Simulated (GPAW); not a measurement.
# Collinear magnetic orders of 1 ML Cr on Pd(111), hcp site, 2 substrate layers with GPAW

A self-consistent run ends on one state, which hangs on the start. Several orders of 1 ML Cr on Pd(111), hcp site, 2 substrate layers are started in GPAW and their energies compared.

Program: GPAW 26.7.0. Level of theory: revPBE; plane waves with GPAW's PAW setups, scalar-relativistic. Results are calculated unless marked as measured.

### 1. The structure

The cell holds 3 atoms: 2 Pd and 1 Cr. Cell: a = 2.753 Å, b = 2.753 Å, c = 18.376 Å, α = 90.0°, β = 90.0°, γ = 120.0°. pseudomorphic film on the substrate's lattice, hard-sphere layer spacings, unrelaxed, 14 A of vacuum. Vacuum lies along c.

### 2. Start 1: ferro +

Parallel moments need no larger cell; this start tests for a ferromagnetic state only.

order1.py reads:

```python
import json
import numpy as np
from ase import Atoms
from ase.parallel import paropen, parprint
from gpaw import GPAW

atoms = Atoms(['Pd', 'Pd', 'Cr'],
    cell=[[2.752767, 0.0, 0.0],
         [-1.376383, 2.383966, 0.0],
         [0.0, 0.0, 18.376113]],
    scaled_positions=[[0.0, 0.0, 0.380929],
         [0.666667, 0.333333, 0.503242],
         [0.0, 0.0, 0.619071]],
    pbc=True,
    magmoms=[0.0, 0.0, 2.5])
atoms.calc = GPAW(mode={'name': 'pw', 'ecut': 550},
    xc='revPBE',
    kpts={'size': (12, 12, 1), 'gamma': True},
    occupations={'name': 'fermi-dirac', 'width': 0.05},
    convergence={'density': 1e-05, 'energy': 1e-05},
    maxiter=200,
    symmetry={'tolerance': 1e-4},
    txt='order1.txt')
e = atoms.get_potential_energy(force_consistent=True)
res = {'free_energy': e, 'energy_sigma0': atoms.get_potential_energy(), 'fermi_energy': atoms.calc.get_fermi_level()}
res['moments'] = atoms.get_magnetic_moments().tolist()
res['total'] = atoms.get_magnetic_moment()
parprint('site moments (muB):', np.round(res['moments'], 3))
parprint(f"total moment: {res['total']:.3f} muB")
parprint(f'free energy: {e:.6f} eV')
atoms.calc.write('order1.gpw')
with paropen('results.json', 'w') as f:
    json.dump(res, f)
```

Command:

```console
OMP_NUM_THREADS=1 mpirun -n 2 gpaw python order1.py > order1.log
```

Numbers of over 12 decimals in the logs are rounded to 6 here.

The log of the run:

```text
site moments (muB): [-0.052  0.041  2.833]
total moment: 3.391 muB
free energy: -13.873812 eV

--- order1.txt ---
Input parameters:
  mode=PW(ecut=550),
  convergence={'density': 1e-05, 'energy': 1e-05},
  kpts=MonkhorstPack(size=(12, 12, 1), gamma=True),
  maxiter=200,
  occupations=Occupations(name='fermi-dirac', width=0.05),
  symmetry=Symmetry(tolerance=0.0001),
  xc=XC(name='revPBE')

Diagonalizing LCAO Hamiltonian
Converting LCAO to pw mode

       Cr

           Pd

       Pd

Atoms  # Å, Bohr magnetons
|   | symbol |        x |        y |         z |    initial magnetic moments |
|---|--------|----------|----------|-----------|-----------------------------|
| 0 |     Pd | 0.000000 | 0.000000 |  6.999994 | ( 0.0000,  0.0000,  0.0000) |
| 1 |     Pd | 1.376385 | 0.794655 |  9.247632 | ( 0.0000,  0.0000,  0.0000) |
| 2 |     Cr | 0.000000 | 0.000000 | 11.376119 | ( 0.0000,  0.0000,  2.5000) |

Unit cell  # Å
| periodic |         x |        y |         z |   lengths |     angles |
|----------|-----------|----------|-----------|-----------|------------|
|      yes |  2.752767 | 0.000000 |  0.000000 |  2.752767 |  90.000000 |
|      yes | -1.376383 | 2.383966 |  0.000000 |  2.752767 |  90.000000 |
|      yes |  0.000000 | 0.000000 | 18.376113 | 18.376113 | 119.999993 |

Number of symmetries: 6

BZ-sampling:
  Number of BZ points: 144
  Number of IBZ points: 19

  Monkhorst-Pack size: [12, 12, 1]
  Monkhorst-Pack shift: [0.041667, 0.041667, 0.0]

K-points  # in reciprocal-cell coordinates
|     |                                coordinates |     weight |
|-----|--------------------------------------------|------------|
|   0 | ( -0.00000000,  -0.00000000,   0.00000000) | 0.00694444 |
|   1 | (  0.08333333,  -0.00000000,   0.00000000) | 0.04166667 |
|   2 | (  0.16666667,  -0.08333333,   0.00000000) | 0.04166667 |
|   3 | (  0.16666667,  -0.00000000,   0.00000000) | 0.04166667 |
|   4 | (  0.25000000,  -0.08333333,   0.00000000) | 0.08333333 |
|   5 | (  0.25000000,  -0.00000000,   0.00000000) | 0.04166667 |
|   6 | (  0.33333333,  -0.16666667,   0.00000000) | 0.04166667 |
|   7 | (  0.33333333,  -0.08333333,   0.00000000) | 0.08333333 |
|   8 | (  0.33333333,  -0.00000000,   0.00000000) | 0.04166667 |
|   9 | (  0.33333333,   0.33333333,   0.00000000) | 0.01388889 |
| ... |                                            |            |
|  18 | (  0.50000000,   0.50000000,   0.00000000) | 0.02083333 |

Plane wave coefficients: 3554
Cutoff: 550.0 eV

Spin-components: 2 (collinear spins)
Bands:           29
Projectors:      18
Spin-degeneracy: 1
Datatype:        complex128

Parallelization:
  kpt:    2
  domain: 1
  band:   1

Density:
  Valence electrons: 38.0
  Components: 2
  Grid points: [ 15  15 100]
  Charge: 0.0  # |e|

Potential:
  Grid points: [ 15  15 100]

species:
  Pd:
    name:    Palladium
    Z:       46.0
    valence: 16
    core:    30
    charge:  0.0  # [|e|]
    compensation charges:
      type: gauss
      rc: 0.38  # [Å]
      lmax: 2
    cutoffs:
      filter: 2.38  # [Å]
      core: 2.28  # [Å]
    projectors
    | kind |    occ | energy [eV] | rcut [Å] |
    |------|--------|-------------|----------|
    |   5s |  0.000 |      -3.197 |    1.228 |
    |   4p |  6.000 |     -51.116 |    1.360 |
    |   5p |  0.000 |      -0.334 |    1.360 |
    |   4d | 10.000 |      -3.956 |    1.228 |
    |    s |        |      24.014 |    1.228 |
    |    d |        |      23.256 |    1.228 |

    Using partial waves for Pd as LCAO basis

  Cr:
    name:    Chromium
    Z:       24.0
    valence: 6
    core:    18
    charge:  0.0  # [|e|]
    compensation charges:
      type: gauss
      rc: 0.35  # [Å]
      lmax: 2
    cutoffs:
      filter: 2.14  # [Å]
      core: 3.04  # [Å]
    projectors
    | kind |    occ | energy [eV] | rcut [Å] |
    |------|--------|-------------|----------|
    |   4s |  1.000 |      -3.933 |    1.164 |
    |   4p |  0.000 |      -0.966 |    1.217 |
    |   3d |  5.000 |      -2.850 |    1.111 |
    |    s |        |      23.278 |    1.164 |
    |    p |        |      26.245 |    1.217 |
    |    d |        |      24.362 |    1.111 |

    Using partial waves for Cr as LCAO basis

Reference energy: -303052.999626  # eV

eigensolver:
  PPCG
  Converge bands: occupied
  niter=2

density mixing:
  MSR1-Mixer
  Pratt-step length: 0.05
  Maximum mixing coefficient: 0.75
  Old densities: 10
  SVD Regularization: 0.005
  Good broyden scale: 1.0
  Trust region scale: 1.0
  Backstep threshold: 4.0
  History deletion threshold: 6.0
  Fourier metric: weight=20.0, sigma=0.015

occupation numbers:
  Fermi-Dirac:
    width: 0.0500  # eV

poisson solver:
  ecut: 4400.0  # eV

xc functional:
  name: revPBE with 2 nearest neighbor stencil

convergence criteria:
- Maximum integral of absolute [dens]ity change: 1e-05 electrons / valence electron
- Maximum [total energy] change in last 3 cyles: 1e-05 eV / valence electron
- Maximum integral of absolute [eigenst]ate change: 4e-08 eV^2 / valence electron
maximum number of iterations: 200

SCF iterations
|iter     |      energy | eigst |  dens |  magmom |
|---------|-------------|-------|-------|---------|
|iter:   1|       0s |  -46.372401 | +0.44 |       |  +2.4838|
|iter:   2|       4s |  -61.992143 | +0.67 | -0.36 |  +2.3755|
|iter:   3|       9s |  -19.719835 | -0.25 | -0.44 |  +2.3450|
|iter:   4|      14s |  -17.210516 | -0.71 | -0.81 |  +2.3414|
|iter:   5|      18s |  -15.012473 | -0.90 | -0.68 |  +2.2690|
|iter:   6|      23s |  -15.113729 | -1.54 | -1.12 |  +2.2279|
|iter:   7|      28s |  -15.640340 | -1.24 | -1.11 |  +2.1628|
|iter:   8|      32s |  -14.059038 | -1.59 | -1.08 |  +2.1672|
|iter:   9|      37s |  -13.762807 | -2.09 | -1.31 |  +2.1633|
|iter:  10|      42s |  -13.731033 | -2.50 | -1.41 |  +2.1219|
|iter:  11|      46s |  -13.734461 | -3.09 | -1.74 |  +2.1560|
|iter:  12|      51s |  -13.765282 | -2.69 | -1.82 |  +2.2026|
|iter:  13|      56s |  -13.852481 | -2.36 | -1.85 |  +2.3994|
|iter:  14|      60s |  -13.897603 | -2.47 | -1.63 |  +2.5506|
|iter:  15|      65s |  -13.838606 | -2.81 | -1.52 |  +2.6840|
|iter:  16|      70s |  -13.877040 | -2.28 | -1.85 |  +2.9939|
|iter:  17|      74s |  -13.856663 | -2.37 | -1.80 |  +3.2650|
|iter:  18|      79s |  -13.844843 | -2.90 | -1.95 |  +3.0956|
|iter:  19|      84s |  -13.850016 | -3.68 | -2.39 |  +3.2521|
|iter:  20|      88s |  -13.850437 | -3.78 | -2.52 |  +3.3893|
|iter:  21|      93s |  -13.850986 | -4.28 | -2.60 |  +3.3532|
|iter:  22|      97s |  -13.850926 | -4.77 | -2.89 |  +3.3814|
|iter:  23|     102s |  -13.851088c| -5.06 | -3.32 |  +3.3739|
|iter:  24|     107s |  -13.850978c| -5.09 | -3.22 |  +3.3883|
|iter:  25|     111s |  -13.850930c| -5.70 | -3.38 |  +3.3998|
|iter:  26|     116s |  -13.850985c| -6.11 | -3.77 |  +3.3907|
|iter:  27|     121s |  -13.850975c| -7.12 | -4.03 |  +3.3913|
|iter:  28|     125s |  -13.850975c| -7.65c| -4.46 |  +3.3911|
|iter:  29|     127s |  -13.850977c| -7.73c| -4.89 |  +3.3908|
|iter:  30|     130s |  -13.850976c| -7.90c| -5.08c|  +3.3909|

Converged in 30 steps
Energy contributions relative to reference atoms: (reference = -303052.999626)

Energy contributions:
  Kinetic:         -11.441819
  Coulomb:          -1.085571
  Zero:             -0.177065
  External:          0.000000
  Xc:               -1.123685
  Entropy:          -0.045673
  Spinorbit:         0.000000
  ----------------------------
  Free energy:     -13.873812
  Extrapolated:    -13.850976

dipole moment: (-4.604177, -14.376317, 0.060196)  # |e|*Ang

Total magnetic moment: (0.000000, 0.000000, 3.390895)

Local magnetic moments
|        x |        y |         z |
|----------|----------|-----------|
| 0.000000 | 0.000000 | -0.052222 |  # Pd   0
| 0.000000 | 0.000000 |  0.041214 |  # Pd   1
| 0.000000 | 0.000000 |  2.832956 |  # Cr   2

Fermi level: 0.533
Eigenvalues  # (at kpt = [-0.000, -0.000, 0.000])
| band index |      eig [eV] | occ [0-1] |      eig [eV] | occ [0-1] |
|------------|---------------|-----------|---------------|-----------|
|          0 |       -49.804 |     1.000 |       -49.767 |     1.000 |
|        ... |               |           |               |           |
|         13 |        -1.865 |     1.000 |        -1.868 |     1.000 |
|         14 |        -1.325 |     1.000 |        -0.958 |     1.000 |
|         15 |        -1.214 |     1.000 |        -0.958 |     1.000 |
|         16 |        -1.214 |     1.000 |         0.023 |     1.000 |
|         17 |        -0.548 |     1.000 |         0.162 |     0.999 |
|         18 |        -0.548 |     1.000 |         0.162 |     0.999 |
|         19 |        -0.368 |     1.000 |         1.366 |     0.000 |
|         20 |         0.226 |     0.998 |         1.893 |     0.000 |
|         21 |         0.226 |     0.998 |         1.910 |     0.000 |
|         22 |         0.622 |     0.146 |         1.910 |     0.000 |
|         23 |         0.622 |     0.145 |         3.484 |     0.000 |
|         24 |         1.596 |     0.000 |         3.485 |     0.000 |
|         25 |         4.595 |     0.000 |         4.870 |     0.000 |
|         26 |         5.491 |     0.000 |         5.598 |     0.000 |
|         27 |         6.488 |     0.000 |         6.741 |     0.000 |
|         28 |         8.540 |     0.000 |         8.810 |     0.000 |

No gap
No difference between direct/indirect transitions
```

Run time: 2.3 min. Hardware: 2 MPI ranks of Arm Neoverse N1, shared host; peak memory 0.51 GiB; 4.7 min of CPU time.

Spin moment in the augmentation sphere by atom:

| atom | spin moment in the augmentation sphere (μB) |
| --- | --- |
| Pd1 | -0.05 |
| Pd2 | 0.04 |
| Cr3 | 2.83 |

Numbers from this step:

- magnetization: 3.391 μB
- final state: ferromagnetic

After 30 cycles the largest moment stands at 2.83 μB.

[end of part 1 of 2]

[Logs and program files are shortened in this print: banners, set-up blocks, solver, clock and traceback lines can be left out without a mark of their own.]

[Logs are printed without paths, hosts, clocks, repeated set-up lines and the standing remarks that a program may print on its own settings, such as how far it seeks lower states.]

[Hosts, paths, dates, database ids (printed as entryN), source tags and the programs' standing remarks are cut or masked in the printed files.]

[Where a cell is said to come from a database of computed structures, the database is the Materials Project.]
